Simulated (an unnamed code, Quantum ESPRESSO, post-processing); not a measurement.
# Mg(0001), 4 layers, one monolayer of Li on fcc sites against a metal electrode, part 3 of 6

Wanted: the capacitance of Mg(0001), 4 layers, one monolayer of Li on fcc sites by the effective screening medium.

Quantum ESPRESSO 7.5; plane-wave DFT, PBE, GBRV ultrasoft pseudopotentials; geometry by the unnamed code with PAW datasets.

So far. Step 3 (Ground state: charge -0.0268 e): Gauss's law asks for a slope of 180.95 q/A = -0.543 eV/Å in the gap; the run gives -0.539. Step 4 (SCF with pw.x: charge -0.0134 e): The electrode's potential over the Fermi level goes from 1.612 to 2.511 eV, the far face's from 3.755 to 3.750 eV.

## Step 5: SCF with pw.x

q2.in reads:

```
&control
  prefix = 'q2'
  outdir = './out'
  pseudo_dir = './pseudo'
  calculation = 'scf'
  tprnfor = .true.
/
&system
  ibrav = 0
  nat = 5
  ntyp = 2
  ecutwfc = 40
  ecutrho = 200
  occupations = 'smearing'
  smearing = 'mv'
  degauss = 0.02
  assume_isolated = 'esm'
  esm_bc = 'bc3'
  tot_charge = 0.0
/
&electrons
  conv_thr = 1e-08
  mixing_beta = 0.4
  electron_maxstep = 120
  mixing_mode = 'local-TF'
  startingpot = 'file'
/
ATOMIC_SPECIES
  Mg  24.3050  mg_pbe_v1.4.uspp.F.UPF
  Li  6.9400  li_pbe_v1.4.uspp.F.UPF
CELL_PARAMETERS angstrom
  3.20999999997226 0.00000000000000 0.00000000000000
  1.60499999998613 2.77994154612402 0.00000000000000
  0.00000000000000 0.00000000000000 25.81956000000000
ATOMIC_POSITIONS crystal
  Mg  0.666666666667 0.666666666667 -0.119285675178
  Mg  -0.000000000000 -0.000000000000 -0.018334303478
  Mg  0.666666666667 0.666666666667 0.081713022938
  Mg  -0.000000000000 -0.000000000000 0.182471041087
  Li  0.333333333333 0.333333333333 0.276151245311
K_POINTS automatic
  12 12 1 0 0 0
```

Started as:

```console
cp -r out/q1.save out/q2.save
OMP_NUM_THREADS=1 mpirun -n 4 pw.x -nk 4 -in q2.in > q2.out
```

The log of the run:

```text
[banner, memory and clock lines left out]
Program PWSCF v.7.5 starts
[...]
Message from routine setup:
[...]
number of electrons       =        43.00
     number of Kohn-Sham states=           26
     kinetic-energy cutoff     =      40.0000  Ry
     charge density cutoff     =     200.0000  Ry
[...]
number of k points=    19  Marzari-Vanderbilt smearing, width (Ry)=  0.0200
[...]
Dense  grid:    74445 G-vectors     FFT dimensions: (  27,  27, 225)
[...]
The initial density is read from file :
[...]
negative rho (up, down):  2.604E-05 0.000E+00
     Starting wfcs are   25 randomized atomic wfcs +    1 random wfcs
[...]
negative rho (up, down):  9.784E-05 0.000E+00
[...]
estimated scf accuracy    <       1.17191868 Ry
[...]
negative rho (up, down):  2.285E-04 0.000E+00
[...]
estimated scf accuracy    <       0.34504658 Ry
[...]
negative rho (up, down):  7.691E-06 0.000E+00
[...]
estimated scf accuracy    <       0.06400881 Ry
[...]
estimated scf accuracy    <       0.01090637 Ry
[...]
estimated scf accuracy    <       0.00726788 Ry
[...]
estimated scf accuracy    <       0.00237962 Ry
[...]
estimated scf accuracy    <       0.00059663 Ry
[...]
estimated scf accuracy    <       0.00060105 Ry
[...]
estimated scf accuracy    <       0.00049151 Ry
[...]
estimated scf accuracy    <       0.00060977 Ry
[...]
estimated scf accuracy    <       0.00024021 Ry
[...]
negative rho (up, down):  8.031E-08 0.000E+00
[...]
estimated scf accuracy    <       0.00002071 Ry
[...]
negative rho (up, down):  4.097E-06 0.000E+00
[...]
estimated scf accuracy    <       0.00005947 Ry
[...]
negative rho (up, down):  1.161E-05 0.000E+00
[...]
estimated scf accuracy    <       0.00000378 Ry
[...]
negative rho (up, down):  1.038E-05 0.000E+00
[...]
estimated scf accuracy    <       0.00001039 Ry
[...]
negative rho (up, down):  3.966E-05 0.000E+00
[...]
estimated scf accuracy    <       0.00000043 Ry
[...]
negative rho (up, down):  2.369E-05 0.000E+00
[...]
estimated scf accuracy    <       0.00000208 Ry
[...]
negative rho (up, down):  3.074E-05 0.000E+00
[...]
estimated scf accuracy    <       0.00000005 Ry
[...]
negative rho (up, down):  2.868E-05 0.000E+00
[...]
estimated scf accuracy    <       0.00000038 Ry
[...]
negative rho (up, down):  2.747E-05 0.000E+00
[...]
estimated scf accuracy    <       0.00000009 Ry
[...]
negative rho (up, down):  2.875E-05 0.000E+00
[...]
the Fermi energy is    -3.4609 ev
!    total energy              =    -515.72687901 Ry
     estimated scf accuracy    <          5.8E-09 Ry
     smearing contrib. (-TS)   =      -0.00107612 Ry
     internal energy E=F+TS    =    -515.72580289 Ry
[...]
one-electron contribution =  -27385.25798924 Ry
     hartree contribution      =   13668.78995292 Ry
     xc contribution           =     -70.79943641 Ry
     ewald contribution        =   13271.54166984 Ry
     convergence has been achieved in  21 iterations
[...]
Total force =     0.000817     Total SCF correction =     0.000532
[...]
```

Read from the output:

- Fermi energy: -3.461 eV
- vacuum line at the lower end of the cell, over the Fermi level: 3.751 eV
- slope of the potential above: 0.001368 eV/Å
- vacuum line at the upper end of the cell, over the Fermi level: 3.461 eV

The run needed 21 iterations to bring the estimated error under 1e-08 Ry.

The electrode's potential over the Fermi level goes from 2.511 to 3.461 eV, the far face's from 3.750 to 3.751 eV.

## Step 6: SCF with pw.x: charge 0.0134 e

q3.in is the input of step 5 with these lines changed:

```diff
@@ -1,3 +1,3 @@
 &control
-  prefix = 'q2'
+  prefix = 'q3'
   outdir = './out'
@@ -18,3 +18,3 @@
   esm_bc = 'bc3'
-  tot_charge = 0.0
+  tot_charge = 0.0134
 /
```

Started as:

```console
cp -r out/q2.save out/q3.save
OMP_NUM_THREADS=1 mpirun -n 4 pw.x -nk 4 -in q3.in > q3.out
```

The log of the run:

```text
[banner, memory and clock lines left out]
Program PWSCF v.7.5 starts
[...]
Message from routine setup:
[...]
number of electrons       =        42.99
     number of Kohn-Sham states=           26
     kinetic-energy cutoff     =      40.0000  Ry
     charge density cutoff     =     200.0000  Ry
[...]
number of k points=    19  Marzari-Vanderbilt smearing, width (Ry)=  0.0200
[...]
Dense  grid:    74445 G-vectors     FFT dimensions: (  27,  27, 225)
[...]
The initial density is read from file :
[...]
negative rho (up, down):  2.874E-05 0.000E+00
     Starting wfcs are   25 randomized atomic wfcs +    1 random wfcs
[...]
negative rho (up, down):  9.973E-05 0.000E+00
[...]
estimated scf accuracy    <       1.13794461 Ry
[...]
negative rho (up, down):  2.948E-04 0.000E+00
[...]
estimated scf accuracy    <       0.34304850 Ry
[...]
negative rho (up, down):  2.801E-05 0.000E+00
[...]
estimated scf accuracy    <       0.06018081 Ry
[...]
negative rho (up, down):  8.844E-08 0.000E+00
[...]
estimated scf accuracy    <       0.00992251 Ry
[...]
estimated scf accuracy    <       0.00575054 Ry
[...]
estimated scf accuracy    <       0.00238996 Ry
[...]
estimated scf accuracy    <       0.00123778 Ry
[...]
estimated scf accuracy    <       0.00053821 Ry
[...]
estimated scf accuracy    <       0.00048375 Ry
[...]
negative rho (up, down):  1.138E-08 0.000E+00
[...]
estimated scf accuracy    <       0.00052480 Ry
[...]
negative rho (up, down):  7.051E-08 0.000E+00
[...]
estimated scf accuracy    <       0.00013195 Ry
[...]
negative rho (up, down):  3.991E-07 0.000E+00
[...]
estimated scf accuracy    <       0.00005911 Ry
[...]
negative rho (up, down):  1.674E-05 0.000E+00
[...]
estimated scf accuracy    <       0.00003910 Ry
[...]
negative rho (up, down):  4.653E-05 0.000E+00
[...]
estimated scf accuracy    <       0.00000167 Ry
[...]
negative rho (up, down):  2.524E-05 0.000E+00
[...]
estimated scf accuracy    <       0.00000871 Ry
[...]
negative rho (up, down):  2.250E-05 0.000E+00
[...]
estimated scf accuracy    <       0.00000165 Ry
[...]
negative rho (up, down):  1.315E-05 0.000E+00
[...]
estimated scf accuracy    <       0.00000082 Ry
[...]
negative rho (up, down):  1.866E-05 0.000E+00
[...]
estimated scf accuracy    <       0.00000089 Ry
[...]
negative rho (up, down):  1.341E-05 0.000E+00
[...]
estimated scf accuracy    <       0.00000072 Ry
[...]
negative rho (up, down):  1.944E-05 0.000E+00
[...]
estimated scf accuracy    <       0.00000087 Ry
[...]
negative rho (up, down):  2.612E-05 0.000E+00
[...]
estimated scf accuracy    <       0.00000029 Ry
[...]
negative rho (up, down):  2.295E-05 0.000E+00
[...]
estimated scf accuracy    <       0.00000014 Ry
[...]
negative rho (up, down):  2.618E-05 0.000E+00
[...]
estimated scf accuracy    <       0.00000002 Ry
[...]
negative rho (up, down):  2.828E-05 0.000E+00
[...]
estimated scf accuracy    <       0.00000001 Ry
[...]
negative rho (up, down):  3.001E-05 0.000E+00
[...]
estimated scf accuracy    <       0.00000002 Ry
[...]
negative rho (up, down):  3.135E-05 0.000E+00
[...]
the Fermi energy is    -4.4527 ev
!    total energy              =    -515.72204620 Ry
     estimated scf accuracy    <          4.7E-10 Ry
     smearing contrib. (-TS)   =      -0.00113089 Ry
     internal energy E=F+TS    =    -515.72091532 Ry
[...]
one-electron contribution =  -27382.10207791 Ry
     hartree contribution      =   13665.63559677 Ry
     xc contribution           =     -70.79610401 Ry
     ewald contribution        =   13271.54166984 Ry
     convergence has been achieved in  26 iterations
[...]
Total force =     0.000812     Total SCF correction =     0.000063
[...]
```

This step gave:

```
Fermi energy                                                   : -4.453 eV
vacuum line at the lower end of the cell, over the Fermi level : 3.738 eV
slope of the potential above                                   : 0.2723 eV/Å
vacuum line at the upper end of the cell, over the Fermi level : 4.453 eV
```

The electrode's potential over the Fermi level goes from 3.461 to 4.453 eV, the far face's from 3.751 to 3.738 eV.

## Step 7: SCF with pw.x: charge 0.0268 e

q4.in is the input of step 6 with these lines changed:

```diff
@@ -1,3 +1,3 @@
 &control
-  prefix = 'q3'
+  prefix = 'q4'
   outdir = './out'
@@ -18,3 +18,3 @@
   esm_bc = 'bc3'
-  tot_charge = 0.0134
+  tot_charge = 0.0268
 /
```

Started as:

```console
cp -r out/q3.save out/q4.save
OMP_NUM_THREADS=1 mpirun -n 4 pw.x -nk 4 -in q4.in > q4.out
```

The log of the run:

```text
[banner, memory and clock lines left out]
Program PWSCF v.7.5 starts
[...]
Message from routine setup:
[...]
number of electrons       =        42.97
     number of Kohn-Sham states=           26
     kinetic-energy cutoff     =      40.0000  Ry
     charge density cutoff     =     200.0000  Ry
[...]
number of k points=    19  Marzari-Vanderbilt smearing, width (Ry)=  0.0200
[...]
Dense  grid:    74445 G-vectors     FFT dimensions: (  27,  27, 225)
[...]
The initial density is read from file :
[...]
negative rho (up, down):  3.134E-05 0.000E+00
     Starting wfcs are   25 randomized atomic wfcs +    1 random wfcs
[...]
negative rho (up, down):  8.504E-05 0.000E+00
[...]
estimated scf accuracy    <       1.11870995 Ry
[...]
negative rho (up, down):  2.523E-04 0.000E+00
[...]
estimated scf accuracy    <       0.33942316 Ry
[...]
negative rho (up, down):  2.436E-05 0.000E+00
[...]
estimated scf accuracy    <       0.05724696 Ry
[...]
negative rho (up, down):  1.069E-07 0.000E+00
[...]
estimated scf accuracy    <       0.00895418 Ry
[...]
estimated scf accuracy    <       0.00446864 Ry
[...]
estimated scf accuracy    <       0.00101363 Ry
[...]
estimated scf accuracy    <       0.00112550 Ry
[...]
estimated scf accuracy    <       0.00127839 Ry
[...]
estimated scf accuracy    <       0.00058376 Ry
[...]
estimated scf accuracy    <       0.00072946 Ry
[...]
negative rho (up, down):  6.510E-08 0.000E+00
[...]
estimated scf accuracy    <       0.00001838 Ry
[...]
negative rho (up, down):  7.037E-08 0.000E+00
[...]
estimated scf accuracy    <       0.00004102 Ry
[...]
negative rho (up, down):  9.122E-07 0.000E+00
[...]
estimated scf accuracy    <       0.00004529 Ry
[...]
negative rho (up, down):  2.610E-05 0.000E+00
[...]
estimated scf accuracy    <       0.00005062 Ry
[...]
negative rho (up, down):  1.760E-05 0.000E+00
[...]
estimated scf accuracy    <       0.00000026 Ry
[...]
negative rho (up, down):  1.704E-05 0.000E+00
[...]
estimated scf accuracy    <       0.00000216 Ry
[...]
negative rho (up, down):  1.790E-05 0.000E+00
[...]
estimated scf accuracy    <       0.00000020 Ry
[...]
negative rho (up, down):  3.483E-05 0.000E+00
[...]
estimated scf accuracy    <       0.00000017 Ry
[...]
negative rho (up, down):  3.264E-05 0.000E+00
[...]
estimated scf accuracy    <       0.00000296 Ry
[...]
negative rho (up, down):  3.297E-05 0.000E+00
[...]
estimated scf accuracy    <       0.00000003 Ry
[...]
negative rho (up, down):  3.397E-05 0.000E+00
[...]
estimated scf accuracy    <       0.00000001 Ry
[...]
negative rho (up, down):  3.391E-05 0.000E+00
[...]
the Fermi energy is    -5.4764 ev
!    total energy              =    -515.71666909 Ry
     estimated scf accuracy    <          7.4E-09 Ry
     smearing contrib. (-TS)   =      -0.00118013 Ry
     internal energy E=F+TS    =    -515.71548895 Ry
[...]
one-electron contribution =  -27378.84664145 Ry
     hartree contribution      =   13662.38215625 Ry
     xc contribution           =     -70.79267359 Ry
     ewald contribution        =   13271.54166984 Ry
     convergence has been achieved in  22 iterations
[...]
Total force =     0.000905     Total SCF correction =     0.000620
[...]
```

This step gave:

```
Fermi energy                                                   : -5.476 eV
vacuum line at the lower end of the cell, over the Fermi level : 3.726 eV
slope of the potential above                                   : 0.5435 eV/Å
vacuum line at the upper end of the cell, over the Fermi level : 5.477 eV
```

The electrode's potential over the Fermi level goes from 4.453 to 5.477 eV, the far face's from 3.738 to 3.726 eV.

## Step 8: SCF with pw.x: charge 0.0535 e

q5.in is the input of step 7 with these lines changed:

```diff
@@ -1,3 +1,3 @@
 &control
-  prefix = 'q4'
+  prefix = 'q5'
   outdir = './out'
@@ -18,3 +18,3 @@
   esm_bc = 'bc3'
-  tot_charge = 0.0268
+  tot_charge = 0.0535
 /
```

Started as:

```console
cp -r out/q4.save out/q5.save
OMP_NUM_THREADS=1 mpirun -n 4 pw.x -nk 4 -in q5.in > q5.out
```

The log of the run:

```text
[banner, memory and clock lines left out]
Program PWSCF v.7.5 starts
[...]
Message from routine setup:
[...]
number of electrons       =        42.95
     number of Kohn-Sham states=           26
     kinetic-energy cutoff     =      40.0000  Ry
     charge density cutoff     =     200.0000  Ry
[...]
number of k points=    19  Marzari-Vanderbilt smearing, width (Ry)=  0.0200
[...]
Dense  grid:    74445 G-vectors     FFT dimensions: (  27,  27, 225)
[...]
The initial density is read from file :
[...]
negative rho (up, down):  3.389E-05 0.000E+00
     Starting wfcs are   25 randomized atomic wfcs +    1 random wfcs
[...]
negative rho (up, down):  6.644E-04 0.000E+00
[...]
estimated scf accuracy    <       3.06171167 Ry
[...]
negative rho (up, down):  2.196E-03 0.000E+00
[...]
estimated scf accuracy    <       1.30752715 Ry
[...]
negative rho (up, down):  7.216E-04 0.000E+00
[...]
estimated scf accuracy    <       0.12829151 Ry
[...]
negative rho (up, down):  3.599E-05 0.000E+00
[...]
estimated scf accuracy    <       0.04495068 Ry
[...]
estimated scf accuracy    <       0.00375128 Ry
[...]
estimated scf accuracy    <       0.00900337 Ry
[...]
estimated scf accuracy    <       0.02391294 Ry
[...]
estimated scf accuracy    <       0.03339699 Ry
[...]
estimated scf accuracy    <       0.04722588 Ry
[...]
estimated scf accuracy    <       0.00942167 Ry
[...]
estimated scf accuracy    <       0.00496528 Ry
[...]
estimated scf accuracy    <       0.00008545 Ry
[...]
estimated scf accuracy    <       0.00030774 Ry
[...]
negative rho (up, down):  4.414E-05 0.000E+00
[...]
estimated scf accuracy    <       0.00019930 Ry
[...]
negative rho (up, down):  1.971E-05 0.000E+00
[...]
estimated scf accuracy    <       0.00000612 Ry
[...]
negative rho (up, down):  2.636E-05 0.000E+00
[...]
estimated scf accuracy    <       0.00000519 Ry
[...]
negative rho (up, down):  9.813E-06 0.000E+00
[...]
estimated scf accuracy    <       0.00000238 Ry
[...]
negative rho (up, down):  2.470E-05 0.000E+00
[...]
estimated scf accuracy    <       0.00000213 Ry
[...]
negative rho (up, down):  3.766E-05 0.000E+00
[...]
estimated scf accuracy    <       0.00000045 Ry
[...]
negative rho (up, down):  3.528E-05 0.000E+00
[...]
estimated scf accuracy    <       0.00000012 Ry
[...]
negative rho (up, down):  3.554E-05 0.000E+00
[...]
estimated scf accuracy    <       0.00000003 Ry
[...]
negative rho (up, down):  3.669E-05 0.000E+00
[...]
estimated scf accuracy    <       0.00000004 Ry
[...]
negative rho (up, down):  3.890E-05 0.000E+00
[...]
the Fermi energy is    -7.5942 ev
!    total energy              =    -515.70346336 Ry
     estimated scf accuracy    <          1.6E-09 Ry
     smearing contrib. (-TS)   =      -0.00126412 Ry
     internal energy E=F+TS    =    -515.70219924 Ry
[...]
one-electron contribution =  -27372.15135136 Ry
     hartree contribution      =   13655.69306621 Ry
     xc contribution           =     -70.78558394 Ry
     ewald contribution        =   13271.54166984 Ry
     convergence has been achieved in  23 iterations
[...]
Total force =     0.000910     Total SCF correction =     0.000090
[...]
```

This step gave:

* Fermi energy: -7.594 eV
* vacuum line at the lower end of the cell, over the Fermi level: 3.721 eV
* slope of the potential above: 1.084 eV/Å
* vacuum line at the upper end of the cell, over the Fermi level: 7.595 eV

The electrode's potential over the Fermi level goes from 5.477 to 7.595 eV, the far face's from 3.726 to 3.721 eV.

Gauss's law asks for a slope of 180.95 q/A = 1.085 eV/Å in the gap; the run gives 1.084.

Each curve counts from the Fermi level of its own run.

The potential energy (potential at -0.0268 e) oscillates, so the rows of the table below give means over windows of 2.64 Å about each position, cut where the curve ends. Its maxima inside the range that stand out by 2 % of the span (Å: eV): -1.7: 0.974, 0.8: 0.960, 3.4: 0.984, 6.1: 1.30, 9.5: 3.10. Its minima: -3.1: -10.9, -0.5: -10.9, 2.1: -10.8, 4.7: -10.9, 7.2: -2.45.

The runs together. Potential energy against z; means over each step:

```tsv
z (Å)	potential at -0.0268 e (eV)	potential at -0.0134 e (eV)	potential at 0 e (eV)	potential at 0.0134 e (eV)	potential at 0.0268 e (eV)	potential at 0.0535 e (eV)
-11.53	3.75	3.75	3.75	3.74	3.73	3.72
-8.89	3.75	3.75	3.75	3.74	3.73	3.72
-6.25	3.64	3.64	3.64	3.63	3.62	3.62
-3.61	-3.23	-3.22	-3.22	-3.23	-3.23	-3.23
-0.97	-3.70	-3.70	-3.69	-3.70	-3.71	-3.70
1.67	-3.71	-3.71	-3.71	-3.71	-3.72	-3.72
4.31	-3.71	-3.71	-3.71	-3.72	-3.72	-3.72
6.95	-0.319	-0.329	-0.342	-0.357	-0.375	-0.412
9.59	2.83	2.94	3.08	3.24	3.41	3.81
12.23	2.16	2.79	3.46	4.17	4.92	6.48
```

## Step 9: Potential against charge, and the capacitance

Numbers from this step:

| Item | Value |
| --- | --- |
| mean capacitance (straight-line fit) | 2.403 μF/cm² |
| effective gap ε₀/C | 3.685 Å |

Table of electrode's potential less the Fermi level by charge of the slab:

```tsv
charge of the slab (1e13 e/cm²)	electrode's potential less the Fermi level (eV)
-3.00	1.61
-1.50	2.51
0.00	3.46
1.50	4.45
3.00	5.48
6.00	7.59
```

The differential capacitance by charge of the slab:

```tsv
charge of the slab (1e13 e/cm²)	differential capacitance (μF/cm²)
-2.25	2.68
-0.75	2.53
0.75	2.43
2.25	2.35
4.50	2.26
```

(Continued in part 4 of 6.)

[Logs are printed without paths, hosts, clocks, repeated set-up lines and the standing remarks that a program may print on its own settings, such as how far it seeks lower states.]

[Hosts, paths, dates, database ids (printed as entryN), source tags and the programs' standing remarks are cut or masked in the printed files.]

[Maps of the electrostatic potential energy from the unnamed code leave out the sawtooth potential of an applied field or a dipole correction, so their vacuum need not be flat; planar profiles and work functions include it.]
